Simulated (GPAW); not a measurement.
# TaGe2P4 monolayer: dipole along the normal against field, fitted and tested on a withheld row

System: TaGe2P4 monolayer, 4 P, 2 Ge and 1 Ta in the cell. Cell as run: a = 3.620, b = 3.620, c = 27.730 Å, angles 90.0, 90.0, 120.0°, 7 atoms. From the study “Screening of a field by TaGe2P4 monolayer”.

Method: GPAW, PAW setups; layer in a repeated cell with vacuum, relaxation of atoms and in-plane cell; induced dipole against applied field (GPAW 26.7.0). Settings shared by all rows: cutoff 400 eV. One magnetic start was tried; another order may lie lower. The layer's cell and atoms come from the relaxation; spin-orbit coupling and temperature are left out.

Results; the value marked ? is withheld:

| field (V/Å) | dipole along the normal (e·Å) |
| --- | --- |
| -0.2 | ? |
| -0.1 | -0.0739 |
| -0.05 | -0.0369 |
| 0 | 0.0020 |
| 0.05 | 0.0369 |
| 0.1 | 0.0739 |
| 0.2 | 0.1477 |
| 0.3 | 0.2216 |

Q: What dipole along the normal should the row at field = -0.2 V/Å hold? Fit a suitable law to the other rows.

**Law.** In a weak field the induced dipole is proportional to the field, so the points should lie on a straight line whose intercept is the permanent dipole. In symbols, p = c0 + c1 F, with dipole along the normal in e·Å.

**Fit.** Least squares on 7 rows: the means are 0.0714286 for F and 0.0530429 for the value; the sums about the means are Sxx = 0.119286 and Sxy = 0.0879686. So c1 = Sxy/Sxx = 0.737461 and c0 = 0.0530429 − c1 × 0.0714286 = 3.6707e-4.

| field (V/Å) | computed | fit | computed − fit |
| --- | --- | --- | --- |
| -0.1 | -0.0739 | -0.07338 | -0.00052 |
| -0.05 | -0.0369 | -0.03651 | -0.00039 |
| 0 | 0.0020 | 0.00037 | 0.00163 |
| 0.05 | 0.0369 | 0.03724 | -0.00034 |
| 0.1 | 0.0739 | 0.07411 | -0.00021 |
| 0.2 | 0.1477 | 0.14786 | -0.00016 |
| 0.3 | 0.2216 | 0.22161 | -0.00001 |

The slope, 0.737 e Å²/V, is the response of the cell; times 14.40 eV Å it is a polarisability volume α of 10.6 Å³. Over the cell's area of 11.35 Å², 4πα/A = 11.8 Å, which in a slab model is d (1 − 1/ε).

**Prediction.** At field = -0.2 V/Å the law predicts -0.14713 e·Å. The computed value is -0.1477 e·Å, 0.00057 below the prediction (0.4 % of it). The row lies beyond the fitted rows, so this is an extrapolation. The miss is about equal to the rms residual of the fit, 0.00068.

Measured cost of this study's runs, whether or not they are used above (GPAW, whole script, PBE, spin-polarised, TaGe2P4, 7 atoms, k-mesh 9×9, cutoff 400 eV): 8 runs, 3.2 to 13 min each, on 1 thread of Arm Neoverse V1, shared host.

[Hosts, paths, dates, database ids (printed as entryN), source tags and the programs' standing remarks are cut or masked in the printed files.]
